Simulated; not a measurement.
# Twisted graphene monolayer on bilayer, 13.17° (114 atoms): cheaper and dearer calculations compared, part 2 of 2

One fixed geometry of twisted graphene monolayer on bilayer, 13.17° (114 atoms) is solved on a ladder of settings.

Kohn-Sham DFT, PBE+D3(BJ), PAW (set soft_2), plane waves.

The cell: 114 C. Beside vacuum, support functions can miss their usual error bounds without a warning.

So far. Step 3 (Support functions low): Forces differ from the reference by 1.6 meV/Å r.m.s.; the energy by -3.8 meV/atom. Step 4 (Γ point alone): Forces differ from the reference by 11 meV/Å r.m.s.; the energy by -51 meV/atom. The setting is coarser than the default on purpose.

**5. Cutoff 350 eV**

The basis is cut, and this run measures the price in accuracy. It goes from 420 to 350 eV.

Contents of input.yaml:

```yaml
crystal:
  lattice:
    - [10.7229, 0.0, 0.0]
    - [-5.36145, 9.2863, 0.0]
    - [0.0, 0.0, 20.69]
  atoms:
    [... the 114 atom lines of step 2 ...]
kpoints:
  mp_grid: { grid: [3, 3, 1] }
hamiltonian:
  xc: pbe
  dispersion: d3bj
scf:
  occupations: { method: fermi_dirac, width: 0.05 }
output:
  forces: true
  populations: true
  dos:
    method: { smearing: { sigma: 0.15 } }
    de: 0.1
    projected:
      site_lists:
        C: [C]
        layer_1: [0, 1, 2, 3, 4, 5, 6, 7, 8, 9, 10, 11, 12, 13, 14, 15, 16, 17, 18, 19, 20, 21, 22, 23, 24, 25, 26, 27, 28, 29, 30, 31, 32, 33, 34, 35, 36, 37]
        layer_2: [38, 39, 40, 41, 42, 43, 44, 45, 46, 47, 48, 49, 50, 51, 52, 53, 54, 55, 56, 57, 58, 59, 60, 61, 62, 63, 64, 65, 66, 67, 68, 69, 70, 71, 72, 73, 74, 75]
        layer_3: [76, 77, 78, 79, 80, 81, 82, 83, 84, 85, 86, 87, 88, 89, 90, 91, 92, 93, 94, 95, 96, 97, 98, 99, 100, 101, 102, 103, 104, 105, 106, 107, 108, 109, 110, 111, 112, 113]
  eigenvalues: true
basis:
  ecutwfc: "350 eV"
```

On the command line:

```bash
> dft run input.yaml --threads 4 --pin off --max-ram 8192MiB --backend cpu --events-out ev --progress --plain --runs-dir out
```

Numbers of over 12 decimals in the logs are rounded to 6 here.

Log:

```text
[...]
Warning: basis.ecutwfc = 350 eV is below the records' recommended 420 eV, and the density's cutoff is lower with it unless basis.ecutrho_ratio is high enough to keep the records' density cutoff: compare with a run at a higher cutoff
[...]
Crystal: 114 atoms, lattice volume = 2060.229 Å³
Basis set: ecut = 350 eV, 30711 PW (Γ), exchange–correlation on 144×144×256 points (8 copies of the dense FFT grid, shifted against one another)
Bands: 342, of which v1, the nominal top of the filled ones, is band 228 counted from 1 (227 counted from 0)
Symmetry: 3 space group operations
[...]
k-points: 3 of 9 (time reversal used)
[...]
SCF iter   1: F=—  HF=-28618.115269 eV  |F-HF|=—  |Δ(HF+E_count)|=         —  Δρ=3.05e-3  dr2=1.22e-1  ethr=1.77e-3  ⟨swp⟩=8.7  Hψ=5975  notcnv=0  defer=234
[...]
SCF iter   7: F=—  HF=-28618.148479 eV  |F-HF|=—  |Δ(HF+E_count)|=   7.71e-6  Δρ=2.32e-6  dr2=1.08e-7  ethr=2.19e-11  ⟨swp⟩=32.3  Hψ=9916  notcnv=0
SCF iter   8: F=-28618.148480 eV  HF=-28618.148480 eV  |F-HF|=3.01e-8  |Δ(HF+E_count)|=   3.28e-7  Δρ=5.94e-7  dr2=8.24e-9  ethr=2.19e-11  ⟨swp⟩=7.7  Hψ=3693  notcnv=0
SCF 1 converged in 8 iterations: F = -28618.148480 eV  dr2 = 8.24e-9
[...]
SCF converged after 8 iterations
Free energy (F): -28618.148480 eV
[...]
Internal energy: -28618.086472 eV  (E = F + TS)
E sigma→0 (E₀):  -28618.117476 eV
Entropy (-TS):   -0.062008 eV (-0.544 meV/atom)
Fermi energy:    1.229237 eV
[...]
Σ components = -28618.148480   (vs F -28618.148480, Δ=0.00e0)
--- Forces (eV/Å), atoms counted from 1 ---
  atom   1  C     -0.00005492     0.00124811    -0.02449516
  atom   2  C      0.00080012     0.00143535     0.02525092
  atom   3  C      0.00223719    -0.00063535    -0.02330438
  atom   4  C      0.00005417    -0.00138408     0.02715159
[...]
atom 114  C      0.00952729    -0.00325982     0.00242271
  max |Σ_I F_I| component: 1.92e-4 eV/Å
--- Band table (eV) ---
[...]
--- Löwdin populations: 114 sites ---
  site symbol       q [e]
     0      C      3.9620
     1      C      3.9591
     2      C      3.9619
[...]
113      C      3.9595
  spilling = 0.009415 (of n_electrons = 456.000000)
```

Elapsed: 80 s, on 4 threads of Intel Xeon Platinum 8488C (Sapphire Rapids), shared host; peak memory 6 GiB; 5.1 min of CPU time.

The program notes that the cutoff lies under the one recommended for these potentials.

Forces differ from the reference by 0.65 meV/Å r.m.s.; the energy by +26 meV/atom.

**6. Support functions medium**

The level medium is asked for. Here it resolves to the same grid and radius as in the run with support functions low, so the basis is not new.

This step: Kohn-Sham DFT, PBE+D3(BJ), PAW (set soft_2), localised support functions (medium).

input.yaml, the sections that differ from step 5:

```yaml
scf:
  occupations: { method: fermi_dirac, width: 0.05 }
  eigensolver: { kind: { support_functions: { accuracy: medium } } }
  mixing: { beta: 0.4 }
  max_iter: 150
output:
  forces: true
  eigenvalues: true
# crystal, kpoints, hamiltonian: as in step 5
# basis: removed
```

Log:

```text
[...]
Crystal: 114 atoms, lattice volume = 2060.229 Å³
Basis set: ecut = 420 eV, 40179 PW (Γ), exchange–correlation on 144×144×288 points (8 copies of the dense FFT grid, shifted against one another)
Bands: 274, of which v1, the nominal top of the filled ones, is band 228 counted from 1 (227 counted from 0)
Symmetry: 1 space group operations
k-points: 5 of 9 (time reversal used)
[...]
Eigensolver: Support functions (medium, 48×48×96 points, laid for a spacing of at most 0.228497 Å, radius 3.476609 Å, 57 sites without an atom, 1 species' potentials softened for the grid, 1 wholly corrected for its errors in the mean over positions, 1 with the egg-box correction, energy correction by stochastic trace)
[...]
SCF iter   1: F=—  HF=-28646.139124 eV  |F-HF|=—  |Δ(HF+E_count)|=         —  Δρ=7.49e-2  dr2=1.12e2  ethr=1.00e-1
[...]
SCF iter  11: F=—  HF=-28621.514784 eV  |F-HF|=—  |Δ(HF+E_count)|=   8.87e-4  Δρ=1.93e-5  dr2=4.17e-6  ethr=7.98e-9  κ⁻¹=1.5e-6(r=7)
SCF iter  12: F=-28621.515434 eV  HF=-28621.515435 eV  |F-HF|=2.60e-7  |Δ(HF+E_count)|=   6.51e-4  Δρ=1.25e-5  dr2=1.81e-6  ethr=9.15e-10
SCF 1 converged in 12 iterations: F = -28621.522041 eV  dr2 = 1.81e-6
[...]
SCF converged after 12 iterations
[...]
Free energy (F): -28621.522041 eV
[...]
Internal energy: -28621.460028 eV  (E = F + TS)
E sigma→0 (E₀):  -28621.491035 eV
Entropy (-TS):   -0.062013 eV (-0.544 meV/atom)
Fermi energy:    1.225754 eV
[...]
Σ components = -28621.522041   (vs F -28621.522041, Δ=0.00e0)
--- Forces (eV/Å), atoms counted from 1 ---
  atom   1  C     -0.00039024     0.00038860    -0.02631604
  atom   2  C      0.00006977     0.00111458     0.02513561
  atom   3  C      0.00348596    -0.00217598    -0.02527879
  atom   4  C     -0.00181789     0.00049346     0.02697236
[...]
atom 114  C      0.00920525    -0.00192509     0.00257205
  max |Σ_I F_I| component: 3.20e-3 eV/Å
--- Band table (eV; the first three rows and the last of 5) ---
[...]
```

Elapsed: 2.5 min, on 4 threads; peak memory 3.9 GiB.

Keys that differ from the reference: support_functions.accuracy = "medium", scf.max_iter = 150 and scf.mixing.beta = 0.4.

Forces differ from the reference by 1.6 meV/Å r.m.s.; the energy by -3.8 meV/atom.

**7. The ladder side by side**

Each row is set against the plane-wave reference (Kohn-Sham DFT, PBE+D3(BJ), PAW (set soft_2), plane waves; r.m.s. force component 0.0155 eV/Å). Energies are set beside the reference only for runs with its functional, potentials and electron count. Times are for 4 threads of Intel Xeon Platinum 8488C (Sapphire Rapids), shared host. The reference's time includes the DOS, ELF and grids, which some other runs skip.

```csv
run,"Δ force, r.m.s. (meV/Å)",Δ energy (meV/atom),cycles,time,host memory (GiB)
reference,-,-,8,2.1 min,6.2
support functions low,1.59,-3.83,11,2.3 min,3.8
Γ point alone,10.9,-50.5,9,22 s,2.2
cutoff 350 eV,0.647,25.8,8,80 s,6.0
support functions medium,1.58,-3.83,12,2.5 min,3.9
```

**8. The reference in detail**

With the settings judged, the reference run is read for its physics.

The mean of these charges, 0.038 e, is only the charge that the projection spills.

Löwdin charges by element (they lack the spilled electrons, 0.038 e an atom on average):

```csv
element,coordination,atoms,mean charge (e),spread,least,most
C,all,114,0.0375,0.0028,0.0313,0.0409
```

By region:

```csv
region,atoms,mean length of the force (eV/Å)
layer 1,38,0.027
layer 2,38,0.029
layer 3,38,0.019
```

States in the cell by windows of 1 eV, zero at the Fermi level; the larger projections on atomic orbitals stand beside the total:

```csv
from (eV),to (eV),total,C p,layer 3,layer 1,layer 2,C s
-18,-17,18.0,6.0,5.9,6.0,5.9,11.7
-17,-16,17.7,7.0,5.8,5.8,5.8,10.4
-16,-15,19.5,8.6,6.4,6.4,6.4,10.6
-15,-14,23.1,10.3,7.6,7.7,7.6,12.5
-14,-13,9.5,4.6,3.1,3.1,3.2,4.8
-13,-12,23.5,15.8,7.7,7.8,7.7,7.4
-12,-11,22.5,15.0,7.5,7.4,7.5,7.3
-11,-10,10.8,8.1,3.5,3.7,3.5,2.6
-10,-9,26.4,20.6,8.8,8.7,8.8,5.6
-9,-8,22.9,20.1,7.4,7.6,7.7,2.6
-8,-7,39.5,35.7,13.1,13.0,12.9,3.4
-7,-6,55.0,52.3,18.1,18.4,18.1,2.3
-6,-5,34.1,33.4,11.4,11.2,11.3,0.5
-5,-4,35.7,34.8,11.9,11.9,11.8,0.8
-4,-3,30.1,29.9,10.0,10.1,10.0,0.1
-3,-2,26.1,26.0,8.4,8.9,8.7,0.0
-2,-1,12.8,12.8,4.5,4.0,4.3,0.0
-1,0,3.1,3.1,0.9,0.9,1.2,0.0
0,1,3.0,2.9,1.1,0.9,1.0,0.0
1,2,20.0,19.3,6.2,7.1,6.0,0.0
2,3,17.2,16.6,5.5,5.3,5.9,0.0
3,4,19.0,15.0,5.3,4.6,5.1,0.0
4,5,22.5,12.2,3.7,4.5,4.0,0.0
```

Between -20 and -18 eV lie 25 more states.

The levels nearest the highest filled one (over half full), pooled over k-points and spins:

```csv
level less the highest filled one (eV),occupation
-1.25,2
-1.08,2
-1.05,2
-0.828,2
-0.303,2.00
0,1.10
0.0119,0.98
0.0119,0.98
0.0159,0.941
0.335,0.003
0.930,0
1.05,0
```

Planar average of the electrostatic potential energy along the normal, with the Fermi level as zero, after a running mean with a triangular window 4 Å wide at its base:

```csv
height (Å),potential energy (eV)
0.0,4.27
0.6,4.27
1.1,4.27
1.7,4.27
2.3,4.27
2.9,4.27
3.6,4.25
4.2,4.12
4.7,3.23
5.3,0.38
5.9,-3.49
6.5,-7.17
7.0,-8.67
7.6,-6.41
8.2,-3.67
8.8,-3.00
9.3,-4.60
9.9,-7.62
10.6,-8.14
11.2,-5.20
11.8,-3.10
12.4,-3.28
12.9,-5.68
13.5,-8.42
14.1,-7.81
14.7,-4.36
15.2,-0.45
15.8,2.78
16.4,4.05
17.0,4.25
17.7,4.27
18.2,4.27
18.8,4.27
19.4,4.27
20.0,4.27
20.5,4.27
```

ELF in the ca plane at fractional y = 0.018, with atoms of C within 0.2 Å of it. It is the smooth field of the valence electrons, not physical close to the nuclei.

Ten even steps from '0' (0.00) to '9' (0.90), each cell a mean:
```
00000000012332100147767640001232210000000000
00000000246787520014555310025656642000000000
00000001367767630001111100046413653100000000
00000000256667620002333200047766763100000000
00000000146887520036888630047999852000000000
00000000246767520148999740047635753100000000
00000001368999730036666530046646753100000000
00000000257998620024565410024676531000000000
00000000135665310025666420001222100000000000
00000000135665310047999740001122100000000000
00000000256777520148999740014676531000000000
00000001368999730036666630037999852000000000
00000000136777410036888630036777742000000000
00000000011222100146656640014666531000000000
00000000001221100157767740014565421000000000
00000000135665410035777520036888742000000000
00000001357657630001121100047999852000000000
00000001367426630000000000036777642000000000
00000001368999730013444310025787641000000000
00000001368778730046546630036767642000000000
00000001366205630156314640047756753100000000
00000000246556520158888740036788742000000000
00000000012333200158888740002333210000000000
00000000000000000157425751000000000000000000
```
Columns run along c (16.0 Å, from fractional 0.13 to 0.90 of the cell), rows up along a (10.7 Å). Atoms in or near the plane, at fractional coordinates: C at (0.34, 0.28), C at (0.34, 0.14), C at (0.50, 0.00), C at (0.50, 0.14), C at (0.66, 0.88), C at (0.66, 0.75).

Valence density in the ca plane at fractional y = 0.018, with atoms of C within 0.2 Å of it. It is the smooth field of the valence electrons, not physical close to the nuclei.

Values in e/Å³, 13 rows by 16 columns, each cell a mean:
```
0.0 0.0 0.0 0.2 0.7 0.1 0.1 0.9 0.5 0.0 0.4 0.5 0.1 0.0 0.0 0.0
0.0 0.0 0.0 0.4 1.5 0.3 0.0 0.3 0.2 0.0 0.8 1.3 0.1 0.0 0.0 0.0
0.0 0.0 0.0 0.3 1.0 0.2 0.1 1.0 0.5 0.1 0.8 1.3 0.1 0.0 0.0 0.0
0.0 0.0 0.0 0.3 1.4 0.2 0.1 1.0 0.5 0.1 0.8 1.2 0.1 0.0 0.0 0.0
0.0 0.0 0.0 0.2 0.8 0.2 0.1 0.7 0.4 0.0 0.2 0.4 0.0 0.0 0.0 0.0
0.0 0.0 0.0 0.3 1.0 0.2 0.1 1.3 0.6 0.0 0.3 0.5 0.1 0.0 0.0 0.0
0.0 0.0 0.0 0.3 1.2 0.2 0.1 0.9 0.5 0.1 0.7 1.2 0.1 0.0 0.0 0.0
0.0 0.0 0.0 0.1 0.3 0.1 0.1 1.3 0.7 0.0 0.4 0.6 0.1 0.0 0.0 0.0
0.0 0.0 0.0 0.2 0.9 0.2 0.1 0.7 0.4 0.0 0.6 1.0 0.1 0.0 0.0 0.0
0.0 0.0 0.0 0.4 1.6 0.3 0.0 0.2 0.1 0.0 0.6 1.0 0.1 0.0 0.0 0.0
0.0 0.0 0.0 0.4 1.6 0.3 0.1 1.0 0.5 0.1 0.6 1.0 0.1 0.0 0.0 0.0
0.0 0.0 0.0 0.3 1.3 0.2 0.1 1.4 0.7 0.1 0.7 1.1 0.1 0.0 0.0 0.0
0.0 0.0 0.0 0.1 0.3 0.1 0.1 1.4 0.7 0.0 0.2 0.2 0.0 0.0 0.0 0.0
```
Columns run along c (16.0 Å, from fractional 0.13 to 0.90 of the cell), rows up along a (10.7 Å). Atoms in or near the plane, at fractional coordinates: C at (0.34, 0.28), C at (0.34, 0.14), C at (0.50, 0.00), C at (0.50, 0.14), C at (0.66, 0.88), C at (0.66, 0.75).

Löwdin charges run from +0.03 to +0.04 e, about a mean that is the spilled charge alone. Within 0.4 eV of the Fermi level the largest share is C p (100 % of the projected weight). The potential stands 4.28 eV above the Fermi level over the upper face and 4.27 eV under the lower one, a reading of the work function, with no dipole correction.

**9. Structure statistics**

Bonds and neighbours are counted at the geometry of the runs.

Normalised to the volume that the atoms fill. Pair distribution function in bins of 0.1 Å:

```csv
r (Å),total
1.35,0.00
1.45,9.00
1.55,0.00
1.65,0.00
1.75,0.00
1.85,0.00
1.95,0.00
2.05,0.00
2.15,0.00
2.25,0.00
2.35,0.00
2.45,5.96
2.55,0.00
2.65,0.00
2.75,0.00
2.85,2.29
2.95,0.00
3.05,0.00
3.15,0.00
3.25,0.00
3.35,0.24
3.45,0.32
3.55,0.25
3.65,1.66
3.75,2.81
3.85,0.13
3.95,0.27
4.05,0.31
4.15,0.89
4.25,2.23
4.35,0.20
4.45,1.19
4.55,0.25
4.65,0.19
4.75,0.20
4.85,0.19
4.95,1.70
5.05,1.63
5.15,1.54
5.25,0.21
5.35,0.13
5.45,0.68
5.55,0.10
5.65,0.78
```

Bonds by pair of elements; cutoffs follow the first minimum of g(r), held within bounds set by covalent radii, and pairs that aren't listed don't count as bonded:

```csv
pair A-B,cutoff (Å),bonds,mean length (Å),spread (Å),shortest (Å),B about A,A about B
C-C,1.82,171,1.42,0,1.42,3,3
```

How many atoms have how many bonded neighbours:

```csv
element,mean,3
C,3,114
```

The first peak of g(r) lies near 1.43 Å. With the cutoffs above, all C atoms have 3 bonded neighbours.

Local excerpt of 13 atoms (numbers count through the whole input) about C94, picked at random; x, y, z are measured from there.

```csv
atom,x,y,z,distance (Å),bonds,Löwdin charge (e)
C94,0.00,0.00,0.00,0.00,3,0.04
C93,-0.56,1.30,0.00,1.42,3,0.04
C83,1.41,-0.16,0.00,1.42,3,0.04
C77,-0.85,-1.14,0.00,1.42,3,0.04
C86,-2.26,-0.98,0.00,2.46,3,0.04
C88,-1.98,1.47,0.00,2.46,3,0.04
C102,2.26,0.98,0.00,2.46,3,0.04
C84,1.98,-1.47,0.00,2.46,3,0.04
C96,0.28,2.44,0.00,2.46,3,0.04
C78,-0.28,-2.44,0.00,2.46,3,0.04
C85,-2.82,0.33,0.00,2.84,3,0.04
C101,1.69,2.28,0.00,2.84,3,0.04
C81,1.13,-2.61,0.00,2.84,3,0.04
```

The column of bonds counts only the pairs C-C within 1.82 Å; other neighbours, such as metal atoms beside each other in a compound, aren't counted, and periodic images can show an atom twice.

**10. Summary of results**

* free energy per atom: -251.0622 eV/atom
* r.m.s. force component: 0.01546 eV/Å
* potential in mid-vacuum, over the Fermi level: 4.271 eV
* wall time of the 5 DFT runs: 8.5 min

In words: Among numerical settings the force difference runs from 0.65 meV/Å (cutoff 350 eV) to 11 meV/Å (Γ point alone). Differences between support functions and plane waves include what basis error the plane-wave run still has.

No gap is quoted, since levels at the Fermi energy are partly filled. The potential stands 4.28 eV above the Fermi level over the upper face and 4.27 eV under the lower one, a reading of the work function, with no dipole correction. With the cutoffs above, all C atoms have 3 bonded neighbours.

[Logs are printed without paths, hosts, clocks, repeated set-up lines and the standing remarks that a program may print on its own settings, such as how far it seeks lower states.]

[Hosts, paths, dates, database ids (printed as entryN), source tags and the programs' standing remarks are cut or masked in the printed files.]
